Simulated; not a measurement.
## Si2As4W (MoSi2N4-type monolayer): G0W0 under other settings

A base run on Si2As4W (MoSi2N4-type monolayer), then changed inputs.

Program: an electronic-structure code. Level of theory: G0W0 on LDA, plane waves, PAW; PAW set soft_1. Results are calculated unless marked as measured.

In doubt: GW ran without a cut-off Coulomb interaction for the vacuum (step 4), so the values of those runs are not to be relied on.

## Step 1: The starting structure

The cell holds 7 atoms: 1 W, 4 As and 2 Si. Its edges and angles: a = 3.552 Å, b = 3.552 Å, c = 42.800 Å, α = 90.0°, β = 90.0°, γ = 120.0°. Vacuum lies along c.

The structure was relaxed with LDA. The runs that relaxed it are not among those shown. Spin-orbit coupling is left out unless a step names it. The Coulomb interaction is cut off across the vacuum.

## Step 2: The base run: 3×3×1 mesh, 258 empty bands, screening to 39 eV, PAW set soft_1 files

Now the one-shot GW correction: screening in the RPA, then the self-energy of the levels asked for. This step takes PAW set soft_1 files.

Input file input.yaml:

```yaml
crystal:
  lattice:
    - [3.5515699494, 0.0, 0.0]
    - [-1.7757849747, 3.0757497995, 0.0]
    - [0.0, 0.0, 42.8]
  atoms:
    - { symbol: W, position: [0.0, 0.0, 0.5] }
    - { symbol: As, position: [0.3333333333, 0.6666666667, 0.5345136757] }
    - { symbol: As, position: [0.3333333333, 0.6666666667, 0.4654863243] }
    - { symbol: Si, position: [0.3333333333, 0.6666666667, 0.5886517272] }
    - { symbol: Si, position: [0.3333333333, 0.6666666667, 0.4113482728] }
    - { symbol: As, position: [0.6666666667, 0.3333333333, 0.6143724848] }
    - { symbol: As, position: [0.6666666667, 0.3333333333, 0.3856275152] }
  periodic: [true, true, false]
kpoints:
  mp_grid: { grid: [3, 3, 1] }
hamiltonian:
  xc: lda
  pseudopotentials: { kind: paw, paw: { folder: soft_1 }, xc_functional: pbe }
scf:
  occupations: { method: fixed }
gw:
  n_empty_bands: 258
  ecut_chi: 39.0
  qp_bands: [v2, c2]
  qp_kpoints: band_edges
  screening: { model: contour_deformation }
```

Run with:

```console
> dft run input.yaml --threads 4 --pin off --max-ram 17510MiB --backend cpu --events-out ev --progress --plain --runs-dir out
```

Numbers of over 12 decimals in the logs are rounded to 6 here.

The program printed:

```text
Engine: dft, aarch64-unknown-linux-gnu
Pseudopotentials: kind: paw
Pseudopotential: W, paw, valence charge 14, recommended cutoff 420 eV (normal), soft_1/W.paw
Pseudopotential: As, paw, valence charge 15, recommended cutoff 420 eV (normal), soft_1/As.paw
Pseudopotential: Si, paw, valence charge 4, recommended cutoff 420 eV (normal), soft_1/Si.paw
Functional definition: SPW92
  exchange = slater_x
  correlation = pw_c
Crystal: 7 atoms, lattice volume = 467.536 Å³
Basis set: ecut = 420 eV, 9017 PW (Γ)
Bands: 50, of which v1, the nominal top of the filled ones, is band 41 counted from 1 (40 counted from 0)
Symmetry: 12 space group operations
Space group: P-6m2 (ITA 187), of the structure as read, at distance tolerance 7.8e-5 Å
k-points: 3 of 9 (time reversal used)
Non-local potential: W, projectors of the file, l = 0: 3, l = 1: 2, l = 2: 2, l = 3: 1
Non-local potential: As, projectors of the file, l = 0: 2, l = 1: 2, l = 2: 3, l = 3: 1
Non-local potential: Si, projectors of the file, l = 0: 2, l = 1: 2, l = 2: 1
PAW form: soft (Blöchl's): semilocal exchange-correlation on the pseudo side does not see the compensation charge
PAW frozen core: W, regenerated for the run's functional, and the local potential with it (the file was generated under x = pbe(κ = 0.804, μ = 0.219515), c = pbe(β = 0.066725))
PAW frozen core: As, regenerated for the run's functional, and the local potential with it (the file was generated under x = pbe(κ = 0.804, μ = 0.219515), c = pbe(β = 0.066725))
PAW frozen core: Si, regenerated for the run's functional, and the local potential with it (the file was generated under x = pbe(κ = 0.804, μ = 0.219515), c = pbe(β = 0.066725))
PAW one-centre angular grid: W, 590 points (default); XC on 64 Gauss nodes
PAW one-centre angular grid: As, 590 points (default); XC on 64 Gauss nodes
PAW one-centre angular grid: Si, 110 points (default); XC on 64 Gauss nodes
Initial density: superposition of atomic densities (neutral atoms: chi_scale 0, normalization atom)
Initial wavefunctions: pseudopotential atomic-orbital guess
Functional: x = slater, c = lda
SCF iter   1: F=—  HF=-30442.863746 eV  |F-HF|=—  |Δ(HF+E_count)|=         —  Δρ=2.25e-2  dr2=4.02e0  ethr=3.10e-3  ⟨swp⟩=6.7  Hψ=644  notcnv=0  defer=17
preconditioner: auto → Resta (q_TF=auto, 2.041 Å⁻¹)  ε∞=2.4  [insulator: Δε(μ)=0.355 eV  Ē_g=8.521 eV  n_scr=26 (ndim 8)  ℏωp=10.0 eV  f_vac=0.680  ε∞_Penn≈2.4  vacuum switching on, ρ_ref=5.3e-3 e/Å³]
SCF iter   2: F=—  HF=-30442.235304 eV  |F-HF|=—  |Δ(HF+E_count)|=   6.28e-1  Δρ=1.39e-2  dr2=2.81e0  ethr=3.10e-3  ⟨swp⟩=4.0  Hψ=280  notcnv=0  defer=20
SCF iter   3: F=—  HF=-30442.167143 eV  |F-HF|=—  |Δ(HF+E_count)|=   6.82e-2  Δρ=9.70e-3  dr2=2.61e0  ethr=3.10e-3  ⟨swp⟩=4.3  Hψ=267  notcnv=0  defer=15
[...]
SCF 1 converged in 11 iterations: F = -30441.846526 eV  dr2 = 1.16e-8
[...]
NSCF: frozen V_eff on 3 k-points
G₀W₀ screening: q 1/3
[... further progress lines ...]
NSCF: frozen V_eff on 1 k-points
SCF converged after 11 iterations
Free energy (F): -30441.846526 eV
Harris-Foulkes:  -30441.846526 eV  (|F-HF|=2.53e-9)
Internal energy: -30441.846526 eV  (E = F + TS)
E sigma→0 (E₀):  -30441.846526 eV
Fermi energy:    -4.800507 eV
--- Per-component energies (eV) ---
  E_band       = -2386.562765
  E_kinetic    = 904.397868
  E_local      = -391367.021521  (includes V_loc(G=0)·N_el)
  E_nonlocal   = -1528.954412
  E_hartree    = 195438.981014
  E_xc         = -660.895639
  E_vxc        = -626.480124  (∫ρ·V_xc dr)
  E_paw        = -17024.898517  (= ΣΔE_a)
  E_vpaw       = -646.429568  (= ΣTr[D̂ρ^β])
  E_aug_tail   = 0.000180  (compensation charges beyond the density's cutoff)
  E_ewald      = 183787.791675
  E_core_change = 8.752827  (= ΣΔE_core)
  E_smearing   = -0.000000  (= −TS)
  E_closure    = 0.000000  (closes the sum)
  Σ components = -30441.846526   (vs F -30441.846526, Δ=0.00e0)
--- Band table (eV) ---
  k-point 0: bands = [... 37 lower, -5.7095, -5.6626, -5.6626, -5.2886, -2.4501, -2.4370, -2.2157, -2.2157, ... 5 higher]
  k-point 1: bands = [... 37 lower, -7.0253, -6.4429, -6.2850, -5.9953, -3.6962, -3.5360, -3.3549, -2.8242, ... 5 higher]
  k-point 2: bands = [... 37 lower, -7.2392, -6.9778, -6.8976, -4.8005, -4.3468, -3.7969, -2.9706, -2.7109, ... 5 higher]
  ° read free of the cell's end (the report's vacuum.weakly_bound_levels)
--- G₀W₀: contour deformation, 8 samples at zero and on the imaginary axis and 1 off it, 9 q-points, 258 empty bands' worth ---
  eigenvalues of the whole cell's RPA ε∞ on this k-mesh (on a slab, of 1 + 4πα/V) = 1.2718, 31.2714, 31.2714; static W/v taken at q = 0 is 0.110671
  gw.qp_kpoints: band_edges: 3 of 3 stored k-points solved, in 1 pass; an edge of the gap read off the rows below is read off those points alone
  `?` marks the rows in doubt; gw_qp.tsv's column doubts and the gw_qp event give each row's grounds
    ik  band        ε_KS         Σx   Σc(E_QP)       V_xc       Z   E_QP_lin       E_QP  E_QP is
     0    40     -5.6626   -17.3722     2.1577   -15.6327  0.6514    -5.2645    -5.2444  root
     0    41     -5.2886   -16.7369     1.0318   -16.3982  0.6726    -4.6290    -4.5953  root
     0    42     -2.4501    -9.3868    -4.9881   -15.0052  0.6439    -1.6257    -1.8199  root ?
     0    43     -2.4370    -9.6112    -5.0022   -15.2492  0.6417    -1.5938    -1.8012  root ?
     1    40     -6.2850   -18.4629     2.2113   -16.8418  0.6571    -5.7275    -5.6949  root
     1    41     -5.9953   -16.9777     1.3753   -16.1597  0.6576    -5.4648    -5.4379  root
     1    42     -3.6962   -10.1896    -3.8449   -14.4722  0.6716    -3.2092    -3.2585  root
     1    43     -3.5360    -8.1516    -4.1774   -12.7288  0.6582    -3.0875    -3.1362  root
     2    40     -6.8976   -15.4631     2.1672   -13.5627  0.6456    -6.6401    -6.6308  root
     2    41     -4.8005   -18.9170     1.1741   -18.5040  0.6635    -4.0779    -4.0393  root
     2    42     -4.3468   -14.0058    -3.9868   -18.5835  0.6561    -3.6458    -3.7560  root ?
     2    43     -3.7969   -11.9336    -3.7558   -16.1777  0.6889    -3.2444    -3.3086  root
```

Elapsed: 51 s, on 4 threads of Arm Neoverse V1, shared host; peak memory 2.4 GiB; 3.2 min of CPU time.

This step gave:

- bands summed: 299
- plane waves in the screening matrix: 241
- q-points in the mesh: 9
- G0W0 gap on the mesh: 0.2834 eV
- k of the valence top: 0.3333, 0.3333, 0
- k of the conduction bottom: 0.3333, 0.3333, 0
- starting gap on the mesh: 0.4537 eV
- Z at the valence top: 0.6635
- Z at the conduction bottom: 0.6561
- least direct G0W0 gap on the computed points: 0.2834 eV

The gap on the mesh goes from 0.45 eV to 0.28 eV, a correction of −0.17 eV. The program marks an edge row as in doubt. Between the two edge states, bare exchange in place of the xc potential would open the gap by 4.99 eV, and correlation takes back 5.16 eV.

## Step 3: Variant: taller cell

The cell differs from the one that the last finished run ended in (c 42.800 → 54.800 Å).

Input file input.yaml:

```yaml
crystal:
  lattice:
    - [3.5515699494, 0.0, 0.0]
    - [-1.7757849747, 3.0757497995, 0.0]
    - [0.0, 0.0, 54.8]
  atoms:
    - { symbol: W, position: [0.0, 0.0, 0.5] }
    - { symbol: As, position: [0.3333333333, 0.6666666667, 0.5269559365] }
    - { symbol: As, position: [0.3333333333, 0.6666666667, 0.4730440635] }
    - { symbol: Si, position: [0.3333333333, 0.6666666667, 0.5692389402] }
    - { symbol: Si, position: [0.3333333333, 0.6666666667, 0.4307610598] }
    - { symbol: As, position: [0.6666666667, 0.3333333333, 0.5893274151] }
    - { symbol: As, position: [0.6666666667, 0.3333333333, 0.4106725849] }
  periodic: [true, true, false]
kpoints:
  mp_grid: { grid: [3, 3, 1] }
hamiltonian:
  xc: lda
  pseudopotentials: { kind: paw, paw: { folder: soft_1 }, xc_functional: pbe }
scf:
  occupations: { method: fixed }
gw:
  n_empty_bands: 331
  ecut_chi: 39.0
  qp_bands: [v2, c2]
  qp_kpoints: band_edges
  screening: { model: contour_deformation }
```

The program printed:

```text
[...]
Crystal: 7 atoms, lattice volume = 598.621 Å³
Basis set: ecut = 420 eV, 11577 PW (Γ)
Bands: 50, of which v1, the nominal top of the filled ones, is band 41 counted from 1 (40 counted from 0)
[... 1 set-up line as in the run before ...]
[...]
k-points: 3 of 9 (time reversal used)
[...]
SCF iter   1: F=—  HF=-30442.864646 eV  |F-HF|=—  |Δ(HF+E_count)|=         —  Δρ=1.99e-2  dr2=4.03e0  ethr=3.10e-3  ⟨swp⟩=7.0  Hψ=640  notcnv=0  defer=17
[...]
SCF iter  11: F=-30441.846611 eV  HF=-30441.846611 eV  |F-HF|=1.03e-8  |Δ(HF+E_count)|=   1.38e-9  Δρ=5.77e-7  dr2=1.12e-8  ethr=7.65e-11  ⟨swp⟩=2.0  Hψ=463  notcnv=0
SCF 1 converged in 11 iterations: F = -30441.846611 eV  dr2 = 1.12e-8
[...]
NSCF: frozen V_eff on 3 k-points
G₀W₀ screening: q 1/3
[... further progress lines ...]
[...]
SCF converged after 11 iterations
an eigenvalue changed by more than its tolerance at an iteration that met the thresholds in force, so the SCF went on 1 time: the last check found none over its tolerance
Free energy (F): -30441.846611 eV
[...]
Internal energy: -30441.846611 eV  (E = F + TS)
E sigma→0 (E₀):  -30441.846611 eV
Fermi energy:    -4.800169 eV
[...]
--- Band table (eV) ---
  k-point 0: bands = [... 37 lower, -5.7093, -5.6624, -5.6624, -5.2883, -2.4499, -2.4368, -2.2154, -2.2154, ... 5 higher]
  k-point 1: bands = [... 37 lower, -7.0250, -6.4426, -6.2847, -5.9949, -3.6959, -3.5358, -3.3546, -2.8238, ... 5 higher]
  k-point 2: bands = [... 37 lower, -7.2389, -6.9775, -6.8973, -4.8002, -4.3465, -3.7966, -2.9704, -2.7106, ... 5 higher]
  ° read free of the cell's end (the report's vacuum.weakly_bound_levels)
[...]
0    40     -5.6624   -17.3723     2.1556   -15.6328  0.6515    -5.2661    -5.2462  root
     0    41     -5.2883   -16.7368     1.0276   -16.3982  0.6726    -4.6325    -4.5992  root
     0    42     -2.4499    -9.3869    -4.9888   -15.0053  0.6439    -1.6272    -1.8203  root ?
     0    43     -2.4368    -9.6113    -5.0030   -15.2493  0.6418    -1.5954    -1.8017  root ?
     1    40     -6.2847   -18.4629     2.2082   -16.8418  0.6571    -5.7299    -5.6976  root
     1    41     -5.9949   -16.9777     1.3720   -16.1597  0.6576    -5.4675    -5.4409  root
     1    42     -3.6959   -10.1893    -3.8466   -14.4720  0.6716    -3.2115    -3.2599  root
     1    43     -3.5358    -8.1516    -4.1784   -12.7288  0.6582    -3.0887    -3.1370  root
     2    40     -6.8973   -15.4631     2.1649   -13.5627  0.6456    -6.6420    -6.6329  root
     2    41     -4.8002   -18.9169     1.1695   -18.5040  0.6635    -4.0817    -4.0436  root
     2    42     -4.3465   -14.0057    -3.9882   -18.5834  0.6561    -3.6478    -3.7570  root ?
     2    43     -3.7966   -11.9335    -3.7586   -16.1776  0.6892    -3.2477    -3.3111  root
```

Elapsed: 92 s, on 4 threads; peak memory 3.6 GiB; 5.8 min of CPU time.

The G0W0 gap on the mesh is 0.287 eV.

Against the base:

| setting | base | variant |
| --- | --- | --- |
| empty bands | 258 | 331 |
| cell height (Å) | 42.8 | 54.8 |

| quantity | variant | base |
| --- | --- | --- |
| starting gap on the mesh | 0.454 | 0.454 |
| G0W0 gap on the mesh | 0.287 | 0.283 |
| least direct G0W0 gap on the computed points | 0.287 | 0.283 |
| Z at the valence top | 0.663 | 0.663 |
| Z at the conduction bottom | 0.656 | 0.656 |

## Step 4: Variant: repeated sheets, Coulomb interaction not cut

The cell differs from the one that the last finished run ended in (c 54.800 → 33.800 Å).

Input file input.yaml:

```yaml
crystal:
  lattice:
    - [3.5515699494, 0.0, 0.0]
    - [-1.7757849747, 3.0757497995, 0.0]
    - [0.0, 0.0, 33.8]
  atoms:
    - { symbol: W, position: [0.0, 0.0, 0.5] }
    - { symbol: As, position: [0.3333333333, 0.6666666667, 0.5437037077] }
    - { symbol: As, position: [0.3333333333, 0.6666666667, 0.4562962923] }
    - { symbol: Si, position: [0.3333333333, 0.6666666667, 0.6122572167] }
    - { symbol: Si, position: [0.3333333333, 0.6666666667, 0.3877427833] }
    - { symbol: As, position: [0.6666666667, 0.3333333333, 0.6448266967] }
    - { symbol: As, position: [0.6666666667, 0.3333333333, 0.3551733033] }
  periodic: [true, true, true]
kpoints:
  mp_grid: { grid: [3, 3, 1] }
hamiltonian:
  xc: lda
  pseudopotentials: { kind: paw, paw: { folder: soft_1 }, xc_functional: pbe }
scf:
  occupations: { method: fixed }
gw:
  n_empty_bands: 204
  ecut_chi: 39.0
  qp_bands: [v2, c2]
  qp_kpoints: band_edges
  screening: { model: contour_deformation }
```

The program printed:

```text
[...]
Crystal: 7 atoms, lattice volume = 369.222 Å³
Basis set: ecut = 420 eV, 7139 PW (Γ)
Bands: 50, of which v1, the nominal top of the filled ones, is band 41 counted from 1 (40 counted from 0)
[... 1 set-up line as in the run before ...]
[...]
k-points: 3 of 9 (time reversal used)
[...]
SCF iter   1: F=—  HF=-30442.846352 eV  |F-HF|=—  |Δ(HF+E_count)|=         —  Δρ=2.53e-2  dr2=4.05e0  ethr=3.10e-3  ⟨swp⟩=5.3  Hψ=536  notcnv=0  defer=16
[...]
SCF iter  10: F=-30441.846550 eV  HF=-30441.846550 eV  |F-HF|=2.24e-8  |Δ(HF+E_count)|=   2.28e-7  Δρ=2.09e-6  dr2=3.57e-8  ethr=1.22e-10  ⟨swp⟩=13.7  Hψ=642  notcnv=0
SCF 1 converged in 10 iterations: F = -30441.846550 eV  dr2 = 3.57e-8
[...]
G₀W₀ screening: q 1/3
[... further progress lines ...]
[...]
SCF converged after 10 iterations
Free energy (F): -30441.846550 eV
[...]
Internal energy: -30441.846550 eV  (E = F + TS)
E sigma→0 (E₀):  -30441.846550 eV
Fermi energy:    0.897000 eV
[...]
--- Band table (eV) ---
  k-point 0: bands = [... 37 lower, -0.0121, 0.0348, 0.0348, 0.4089, 3.2473, 3.2604, 3.4818, 3.4818, ... 5 higher]
  k-point 1: bands = [... 37 lower, -1.3278, -0.7453, -0.5875, -0.2978, 2.0013, 2.1615, 2.3426, 2.8734, ... 5 higher]
  k-point 2: bands = [... 37 lower, -1.5417, -1.2803, -1.2001, 0.8970, 1.3507, 1.9006, 2.7269, 2.9866, ... 5 higher]
[...]
0    40      0.0348   -17.4164     2.2191   -15.6328  0.6643     0.4513     0.4704  root
     0    41      0.4089   -16.8780     1.1357   -16.3982  0.6861     1.0387     1.0648  root
     0    42      3.2473    -9.3695    -4.9712   -15.0053  0.6565     4.1178     3.9119  root ?
     0    43      3.2604    -9.6024    -4.2997   -15.2493  0.6543     4.1451     4.6076  root ?
     1    40     -0.5875   -18.5166     2.2893   -16.8418  0.6742    -0.0014     0.0270  root
     1    41     -0.2978   -17.0452     1.4588   -16.1597  0.6729     0.2524     0.2756  root
     1    42      2.0013   -10.0947    -3.8503   -14.4721  0.6861     2.5889     2.5283  root
     1    43      2.1615    -8.1054    -4.1760   -12.7288  0.6713     2.6726     2.6089  root ?
     2    40     -1.2001   -15.5500     2.2374   -13.5627  0.6591    -0.9568    -0.9500  root
     2    41      0.8970   -18.9881     1.2664   -18.5040  0.6768     1.6464     1.6793  root
     2    42      1.3507   -13.9942    -3.9378   -18.5834  0.6692     2.1170     2.0022  root ?
     2    43      1.9006   -11.7840    -3.7944   -16.1777  0.7020     2.5931     2.4998  root
```

Elapsed: 26 s, on 4 threads; peak memory 1.7 GiB; 97 s of CPU time.

Against the base:

| setting | base | variant |
| --- | --- | --- |
| empty bands | 258 | 204 |
| cell height (Å) | 42.8 | 33.8 |
| Coulomb cut-off | across the vacuum | none |

| quantity | variant | base |
| --- | --- | --- |
| starting gap on the mesh | 0.454 | 0.454 |
| G0W0 gap on the mesh | 0.323 | 0.283 |
| least direct G0W0 gap on the computed points | 0.323 | 0.283 |
| Z at the valence top | 0.677 | 0.663 |
| Z at the conduction bottom | 0.669 | 0.656 |

## Step 5: Outcome

- base: 0.28 eV, 51 s
- taller cell: 0.29 eV, 92 s
- repeated sheets, Coulomb interaction not cut: 0.32 eV, 26 s

What this shows: Taller cell: the gap moves by +0.003 eV. The variant differs from the base in empty bands and cell height together, so the change can't be laid to one of them. Repeated sheets, Coulomb interaction not cut: the gap moves by +0.04 eV; such settings are too crude to quote. The variant differs from the base in empty bands, cell height and Coulomb cut-off together, so the change can't be laid to one of them. All runs here use a coarse mesh and modest cutoffs; they test settings and are not final values. Mesh or cutoff lie under what a gap needs, so these runs test behaviour and cost; their gaps are not to be quoted. The mesh in the plane is coarse for a sheet; gap and any exciton binding can still move on denser ones. The many-body steps are scalar-relativistic: spin-orbit coupling is not in them. The program marks a band-edge row as in doubt, so the gap is less sure than its digits.

[Paths, hosts, dates, memory and timing lines, banners, echoed tables and standing remarks are left out of the program output.]

[Logs are printed without paths, hosts, clocks, repeated set-up lines and the standing remarks that a program may print on its own settings, such as how far it seeks lower states.]

[Runs of the session that timed out or met a known fault of the program may be left out.]

[Cells called generated may have been cut or substituted from an entry of the Crystallography Open Database or the Materials Project.]

[Hosts, paths, dates, database ids (printed as entryN), source tags and the programs' standing remarks are cut or masked in the printed files.]
